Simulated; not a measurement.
# Band gap of WTe2/WTe2 (multilayer of trigonal-prismatic sheets) from density functionals to GW

What gap does each level of theory give for WTe2/WTe2 (multilayer of trigonal-prismatic sheets), and in what time?

Method: density functionals, hybrids and G0W0, plane waves, PAW.

## 1. The structure

The cell holds 6 atoms: 2 W and 4 Te. Cell: a = 3.443 Å, b = 3.443 Å, c = 43.900 Å, α = 90.0°, β = 90.0°, γ = 120.0°. Regions: layer 1 (WTe2), 3 atoms (1 W and 2 Te); layer 2 (WTe2), 3 atoms (1 W and 2 Te). Vacuum lies along c.

The structure was relaxed with PBEsol-D3(BJ). The runs that relaxed it are not among those shown. Spin-orbit coupling is left out unless a step names it. The default PAW set here is soft_2. Its files were made with PBE. The Coulomb interaction is cut off across the vacuum.

## 2. PBEsol on the 6×6×1 mesh

Levels along a band path and on the mesh show where this functional puts the band edges.

This step: DFT, PBEsol, plane waves, PAW.

File input.yaml:

```yaml
crystal:
  lattice:
    - [3.4430240808, 0.0, 0.0]
    - [-1.7215120404, 2.9817463198, 0.0]
    - [0.0, 0.0, 43.9]
  atoms:
    - { symbol: W, position: [0.3333333333, 0.6666666667, 0.4237814012] }
    - { symbol: Te, position: [0.6666666667, 0.3333333333, 0.4653932267] }
    - { symbol: Te, position: [0.6666666667, 0.3333333333, 0.3822374174] }
    - { symbol: W, position: [0.6666666667, 0.3333333333, 0.5762185988] }
    - { symbol: Te, position: [0.3333333333, 0.6666666667, 0.6177625826] }
    - { symbol: Te, position: [0.3333333333, 0.6666666667, 0.5346067733] }
  periodic: [true, true, false]
kpoints:
  mp_grid: { grid: [6, 6, 1] }
  band_path:
    path:
      - [0, 0, 0]
      - [0.5, 0, 0]
      - [0.3333333333333, 0.3333333333333, 0]
      - [0, 0, 0]
    npoints: 10
hamiltonian:
  xc: pbesol
scf:
  occupations: { method: fermi_dirac, width: 0.02 }
  n_extra_bands: 6
output:
  eigenvalues: true
  write_density: true
  write_potential: true
  elf: true
  volumetric_format: npy
```

The run is started by

```sh
$ dft run input.yaml --threads 3 --pin off --max-ram 92160MiB --backend cuda --events-out ev --progress --plain --runs-dir out --devices 1 --max-vram 13GiB
```

Numbers of over 12 decimals in the logs are rounded to 6 here.

The log of the run:

```text
scf.n_extra_bands = 6 over 46 filled bands (N_el = 92.0): the run solves 52 bands
GPUs: using 1 of 1 available (devices: 1).
Engine: dft, x86_64-unknown-linux-gnu
Pseudopotentials: kind: paw
Pseudopotential: W, paw, valence charge 14, recommended cutoff 420 eV (normal), W.paw
Pseudopotential: Te, paw, valence charge 16, recommended cutoff 420 eV (normal), Te.paw
Functional definition: PBEsol
  exchange = pbesol_x
  correlation = pbesol_c
device memory: the entry about to start is reckoned to put 5.9 GiB on a device that reports 32.1 GiB free (of which the cap on the GPU budget leaves the run 13.0 GiB)
GPU FFT provider: cuFFT
GPU libraries: cuBLAS 13.8.2, cuFFT 12.4.0, cuSOLVER 12.3.4
Crystal: 6 atoms, lattice volume = 450.687 Å³
Basis set: ecut = 420 eV, 8739 PW (Γ)
Bands: 52, of which v1, the nominal top of the filled ones, is band 46 counted from 1 (45 counted from 0)
Symmetry: 12 space group operations
Space group: P-3m1 (ITA 164), of the structure as read, at distance tolerance 7.7e-5 Å
k-points: 7 of 36
Non-local potential: W, projectors of the file, l = 0: 3, l = 1: 2, l = 2: 2, l = 3: 1
Non-local potential: Te, projectors of the file, l = 0: 2, l = 1: 2, l = 2: 2, l = 3: 2
PAW form: soft (Blöchl's): semilocal exchange-correlation on the pseudo side does not see the compensation charge
PAW frozen core: W, regenerated for the run's functional, and the local potential with it (the file was generated under x = pbe(κ = 0.804, μ = 0.219515), c = pbe(β = 0.066725))
PAW frozen core: Te, regenerated for the run's functional, and the local potential with it (the file was generated under x = pbe(κ = 0.804, μ = 0.219515), c = pbe(β = 0.066725))
PAW one-centre angular grid: W, 590 points (default); XC on 64 Gauss nodes
PAW one-centre angular grid: Te, 590 points (default); XC on 64 Gauss nodes
Initial density: superposition of atomic densities (neutral atoms: chi_scale 0, normalization atom), corrected by the library's trained network
Initial wavefunctions: pseudopotential atomic-orbital guess
GPU buffer pool allocated for 172800 grid points (all kernels)
GPU transforms: local potential and band sums: pruned to the plane-wave sphere, on 24×24×300
Functional: x = pbesol(κ = 0.804, μ = 0.123457), c = pbesol(β = 0.046)
SCF iter   1: F=—  HF=-48119.561796 eV  |F-HF|=—  |Δ(HF+E_count)|=         —  Δρ=2.82e-3  dr2=5.34e-2  ethr=1.77e-3  ⟨swp⟩=14.4  Hψ=2187  notcnv=0
preconditioner: auto → Resta (q_TF=auto, 2.094 Å⁻¹)  ε∞=3.2  [insulator: Δε(μ)=0.896 eV  Ē_g=7.034 eV  σ=0.020 eV  W_gap=1.00  n_scr=28 (ndim 8)  ℏωp=10.5 eV  f_vac=0.675  D(μ)=0.00/eV (n_scr^D=0)  ε∞_Penn≈3.2  vacuum switching on, ρ_ref=3.6e-3 e/Å³]
SCF iter   2: F=—  HF=-48119.561837 eV  |F-HF|=—  |Δ(HF+E_count)|=   4.10e-5  Δρ=1.61e-3  dr2=5.77e-2  ethr=5.81e-5  ⟨swp⟩=4.9  Hψ=852  notcnv=0  defer=10
SCF iter   3: F=—  HF=-48119.559909 eV  |F-HF|=—  |Δ(HF+E_count)|=   1.93e-3  Δρ=1.06e-3  dr2=1.10e-2  ethr=5.81e-5  ⟨swp⟩=3.7  Hψ=562  notcnv=0  defer=10
SCF iter   4: F=—  HF=-48119.560690 eV  |F-HF|=—  |Δ(HF+E_count)|=   7.81e-4  Δρ=4.16e-4  dr2=1.39e-3  ethr=1.20e-5  ⟨swp⟩=2.6  Hψ=534  notcnv=0  defer=10
SCF iter   5: F=—  HF=-48119.561055 eV  |F-HF|=—  |Δ(HF+E_count)|=   3.65e-4  Δρ=1.55e-4  dr2=3.96e-4  ethr=1.51e-6  ⟨swp⟩=3.1  Hψ=611  notcnv=0  defer=10
SCF iter   6: F=—  HF=-48119.560675 eV  |F-HF|=—  |Δ(HF+E_count)|=   3.80e-4  Δρ=3.91e-5  dr2=1.45e-5  ethr=4.30e-7  ⟨swp⟩=3.0  Hψ=549  notcnv=0  defer=10
SCF iter   7: F=—  HF=-48119.561496 eV  |F-HF|=—  |Δ(HF+E_count)|=   8.21e-4  Δρ=1.65e-5  dr2=3.33e-6  ethr=1.58e-8  ⟨swp⟩=3.6  Hψ=825  notcnv=0  defer=10
SCF iter   8: F=—  HF=-48119.561498 eV  |F-HF|=—  |Δ(HF+E_count)|=   1.58e-6  Δρ=4.63e-6  dr2=2.42e-7  ethr=3.62e-9  ⟨swp⟩=3.0  Hψ=536  notcnv=0  defer=10
SCF iter   9: F=-48119.561498 eV  HF=-48119.561498 eV  |F-HF|=7.87e-9  |Δ(HF+E_count)|=   1.05e-7  Δρ=1.31e-6  dr2=2.10e-8  ethr=1.09e-10  ⟨swp⟩=14.4  Hψ=1410  notcnv=0
SCF 1 converged in 9 iterations: F = -48119.561498 eV  dr2 = 2.10e-8
[...]
device memory: the entry about to start is reckoned to put 4.2 GiB on a device that reports 31.4 GiB free (of which the cap on the GPU budget leaves the run 13.0 GiB)
NSCF: frozen V_eff on 31 k-points
WARN: The output density's exchange-correlation potential varies sharply where the density is thin. Do not read a vacuum level from v_tot or v_xc, or from such a field of the output density. On a cell that repeats whose density bears no net charge and no dipole along the vacuum's axis use v_es (v_loc + v_h of the components); under efield.dipole_correction with no amplitude use v_es + v_field, which holds any externa [...]
SCF converged after 9 iterations
Free energy (F): -48119.561498 eV
Harris-Foulkes:  -48119.561498 eV  (|F-HF|=7.87e-9)
Internal energy: -48119.561498 eV  (E = F + TS)
E sigma→0 (E₀):  -48119.561498 eV
Fermi energy:    -4.098279 eV
--- Per-component energies (eV) ---
  E_band       = -2815.306782
  E_kinetic    = 1634.550509
  E_local      = -506008.591478  (includes V_loc(G=0)·N_el)
  E_nonlocal   = -1221.369819
  E_hartree    = 252729.588230
  E_xc         = -1027.878735
  E_vxc        = -899.298748  (∫ρ·V_xc dr)
  E_paw        = -35213.986920  (= ΣΔE_a)
  E_vpaw       = -1779.691128  (= ΣTr[D̂ρ^β])
  E_aug_tail   = -0.000874  (compensation charges beyond the density's cutoff)
  E_ewald      = 240986.184743
  E_core_change = 1.942845  (= ΣΔE_core)
  E_smearing   = -0.000000  (= −TS)
  E_closure    = -0.000000  (closes the sum)
  Σ components = -48119.561498   (vs F -48119.561498, Δ=0.00e0)
--- Band table (eV; the first three rows and the last of 7) ---
  k-point 0: bands = [... 42 lower, -5.4794, -5.4402, -5.4402, -4.5456, -1.4250 (-1.4250°), -1.4250 (-1.4250°), -1.2581, -1.2581, ... 2 higher]
  k-point 1: bands = [... 42 lower, -5.8926, -5.6688, -5.5846, -5.0369, -2.6090, -2.4371, -2.1561, -2.0159, ... 2 higher]
  k-point 2: bands = [... 42 lower, -6.0651, -5.8854, -5.4053, -5.2489, -3.1653, -2.8506, -2.6980, -2.4928, ... 2 higher]
  k-point 6: bands = [... 42 lower, -6.7023, -6.7023, -4.8969, -4.6204, -3.3309, -3.3309, -3.2083, -2.3940, ... 2 higher]
  ° read free of the cell's end (the report's vacuum.weakly_bound_levels)
```

Elapsed: 8.1 s, on 1 × NVIDIA H100 80GB HBM3 (shared by 6 runs) with 3 threads of AMD EPYC 7R13 (Zen 3), shared host; peak memory 1 GiB; 7.7 s of CPU time.

Numbers from this step:

```yaml
filled_bands: 46
gap: 0.8433 eV
valence_top_at: Γ
conduction_bottom_at: k = (0.200, 0.200, 0.000)
least_direct_gap: 1.290 eV
cell_height: 43.90 Å
thickness_between_outer_atoms: 10.34 Å
ionisation_potential_top_face: 4.546 eV
electron_affinity_top_face: 3.702 eV
```

Over mesh and path the gap is 0.843 eV, from k = Γ to k = (0.200, 0.200, 0.000). The least direct gap found is 1.290 eV, at k = (0.333, 0.333, 0.000). On the 6×6×1 mesh alone the same run gives 0.930 eV, so that mesh misses an edge of PBEsol: 0.930 − 0.843 = +0.087 eV. The program's warnings for this run: xc potential rough in thin density.

## 3. PBEsol+SOC on the 6×6×1 mesh

This run has two-component orbitals with spin-orbit coupling.

This step: DFT, PBEsol with spin-orbit coupling, plane waves, PAW.

input.yaml, the sections that differ from step 2:

```yaml
kpoints:
  mp_grid: { grid: [6, 6, 1] }
  band_path:
    path:
      - [0.0, 0.0, 0.0]
      - [0.5, 0.0, 0.0]
      - [0.3333333333, 0.3333333333, 0.0]
      - [0.2, 0.2, 0.0]
    npoints: 1
scf:
  occupations: { method: fermi_dirac, width: 0.02 }
  n_extra_bands: 12
magnetization:
  noncollinear: true
  spin_orbit: true
output:
  eigenvalues: true
# crystal, hamiltonian: as in step 2
```

The log of the run:

```text
[...]
GPUs: using 1 of 1 available (devices: 1).
[...]
non-collinear run that drives no moment, with spin-orbit: no starting moment large enough to seed its density (crystal.atoms[].spin), no starting occupations that ask for one, no magnetisation constraint and no magnetic field, so the semilocal B_xc is pinned to zero
[...]
GPU FFT provider: cuFFT
GPU libraries: cuBLAS 13.8.2, cuFFT 12.4.0, cuSOLVER 12.3.4
Crystal: 6 atoms, lattice volume = 450.687 Å³
Basis set: ecut = 420 eV, 8739 PW (Γ)
Bands: 104, of which v1, the nominal top of the filled ones, is band 92 counted from 1 (91 counted from 0)
Symmetry: 12 space group operations + 12 with time reversal
[...]
k-points: 7 of 36
Projection manifold: j_resolved (fully-relativistic pseudo-atomic orbitals)
[...]
GPU buffer pool allocated for 172800 grid points (all kernels)
[...]
site 2: m = (+0.0000, +0.0000, +0.0000) μB, |m| = 0.0000 μB  (R = 1.11 Å)
  site 3: m = (+0.0000, +0.0000, +0.0000) μB, |m| = 0.0000 μB  (R = 1.11 Å)
  site 4: m = (+0.0000, +0.0000, +0.0000) μB, |m| = 0.0000 μB  (R = 1.11 Å)
  site 5: m = (+0.0000, +0.0000, +0.0000) μB, |m| = 0.0000 μB  (R = 1.11 Å)
Free energy (F): -48178.388126 eV
[...]
Internal energy: -48178.388126 eV  (E = F + TS)
E sigma→0 (E₀):  -48178.388126 eV
Fermi energy:    -4.024875 eV
[...]
--- Band table (eV; the first three rows and the last of 7) ---
  k-point 0: bands = [... 88 lower, -5.1849, -5.1849, -4.4457, -4.4457, -1.7702 (-1.7702°), -1.7702 (-1.7702°), -1.6319 (-1.6319°), -1.6319 (-1.6319°), ... 8 higher]
  k-point 1: bands = [... 88 lower, -5.4137, -5.4137, -4.9556, -4.9556, -2.5968, -2.5968, -2.4167, -2.4167, ... 8 higher]
  k-point 2: bands = [... 88 lower, -5.3204, -5.3204, -5.1745, -5.1745, -3.1398, -3.1398, -2.8378, -2.8378, ... 8 higher]
  k-point 6: bands = [... 88 lower, -4.9884, -4.9884, -4.4658, -4.4658, -3.4547, -3.4547, -3.3156, -3.3156, ... 8 higher]
  ° read free of the cell's end (the report's vacuum.weakly_bound_levels)
[key lines of the parts left out:]
SCF converged after 10 iterations
Magnetization: |M| = 0.0000 μB,  M = (+0.0000, +0.0000, +0.0000) μB
```

The job ended after 11 s (1 × NVIDIA H100 80GB HBM3 (shared by 6 runs) with 3 threads; peak memory 1.2 GiB).

Numbers from this step:

* gap: 0.7465 eV
* valence top at: Γ
* conduction bottom at: k = (0.200, 0.200, 0.000)
* least direct gap: 1.011 eV
* cell height: 43.90 Å
* thickness between outer atoms: 10.34 Å
* ionisation potential (top face): 4.446 eV
* electron affinity (top face): 3.699 eV

Over mesh and listed points the gap is 0.747 eV, from k = Γ to k = (0.200, 0.200, 0.000). The least direct gap found is 1.011 eV, at k = (0.333, 0.333, 0.000). On the 6×6×1 mesh alone the same run gives 0.867 eV, so that mesh misses an edge of PBEsol+SOC: 0.867 − 0.747 = +0.120 eV. PBEsol+SOC against PBEsol: 0.747 − 0.843 = −0.096 eV, with the same mesh, set of files (read in its fully relativistic form for the spin-orbit run) and cutoff, and both edges at the same k points. The spin-orbit run sees mesh and listed points alone, so its gap is an upper bound: the coupling can move an edge off these points, and the change over the zone, its sign included where it is small, is not known.

## 4. HSE06 on the 6×6×1 mesh

HSE06 mixes in a quarter of exact exchange at short range.

This step: DFT, HSE06, plane waves, PAW.

input.yaml, as its differences from that of step 3:

```diff
@@ -23,9 +23,6 @@
 hamiltonian:
-  xc: pbesol
+  xc: hse06
 scf:
-  occupations: { method: fermi_dirac, width: 0.02 }
-  n_extra_bands: 12
-magnetization:
-  noncollinear: true
-  spin_orbit: true
+  occupations: { method: fixed }
+  n_extra_bands: 6
 output:
```

The log of the run:

```text
[...]
GPUs: using 1 of 1 available (devices: 1).
[...]
davidson cushion auto → on  (no smearing: the cushion is to keep the highest requested band from converging to the state above it; pin scf.eigensolver.cushion to override)
[...]
GPU FFT provider: cuFFT
GPU libraries: cuBLAS 13.8.2, cuFFT 12.4.0, cuSOLVER 12.3.4
Crystal: 6 atoms, lattice volume = 450.687 Å³
Basis set: ecut = 420 eV, 8739 PW (Γ)
[...]
k-point 0: bands = [... 42 lower, -5.8538, -5.8069, -5.8069, -4.7748, -1.0818, -1.0818, -0.8968, -0.8968, ... 2 higher]
  k-point 1: bands = [... 42 lower, -6.3330, -6.0898, -5.9526, -5.3383, -2.3135, -2.1403, -1.8076, -1.6813, ... 2 higher]
  k-point 2: bands = [... 42 lower, -6.4919, -6.3017, -5.8087, -5.6342, -2.9035, -2.5667, -2.4321, -2.2096, ... 2 higher]
  k-point 6: bands = [... 42 lower, -7.2713, -7.2713, -5.1332, -4.8319, -3.0868, -3.0868, -2.9769, -2.0747, ... 2 higher]
  the weakly bound empty levels are not read free of the cell's end (exact_exchange)
[key lines of the parts left out:]
Free energy (F): -48709.366830 eV
Fermi energy:    -4.774770 eV
```

Wall time 50 s (1 × NVIDIA H100 80GB HBM3 (shared by 6 runs) with 3 threads); peak memory 2 GiB.

Numbers from this step:

| Quantity | Value |
| --- | --- |
| gap | 1.249 eV |
| valence top at | Γ |
| conduction bottom at | k = (0.200, 0.200, 0.000) |
| least direct gap | 1.745 eV |
| ionisation potential (top face) | 4.775 eV |
| electron affinity (top face) | 3.526 eV |
| exact-exchange fraction | 0.25 |

Over mesh and listed points the gap is 1.249 eV, from k = Γ to k = (0.200, 0.200, 0.000). The least direct gap found is 1.745 eV, at k = (0.333, 0.333, 0.000). On the 6×6×1 mesh alone the same run gives 1.347 eV, so that mesh misses an edge of HSE06: 1.347 − 1.249 = +0.098 eV. HSE06 against PBEsol: 1.249 − 0.843 = +0.406 eV, with the same mesh, files and cutoff, and both edges at the same k points.

[end of part 1 of 2]

[Paths, hosts, dates, memory and timing lines, banners, echoed tables and standing remarks are left out of the program output.]

[Logs are printed without paths, hosts, clocks, repeated set-up lines and the standing remarks that a program may print on its own settings, such as how far it seeks lower states.]

[Runs of the session that timed out or met a known fault of the program may be left out.]

[Cells called generated may have been cut or substituted from an entry of the Crystallography Open Database or the Materials Project.]

[Hosts, paths, dates, database ids (printed as entryN), source tags and the programs' standing remarks are cut or masked in the printed files.]
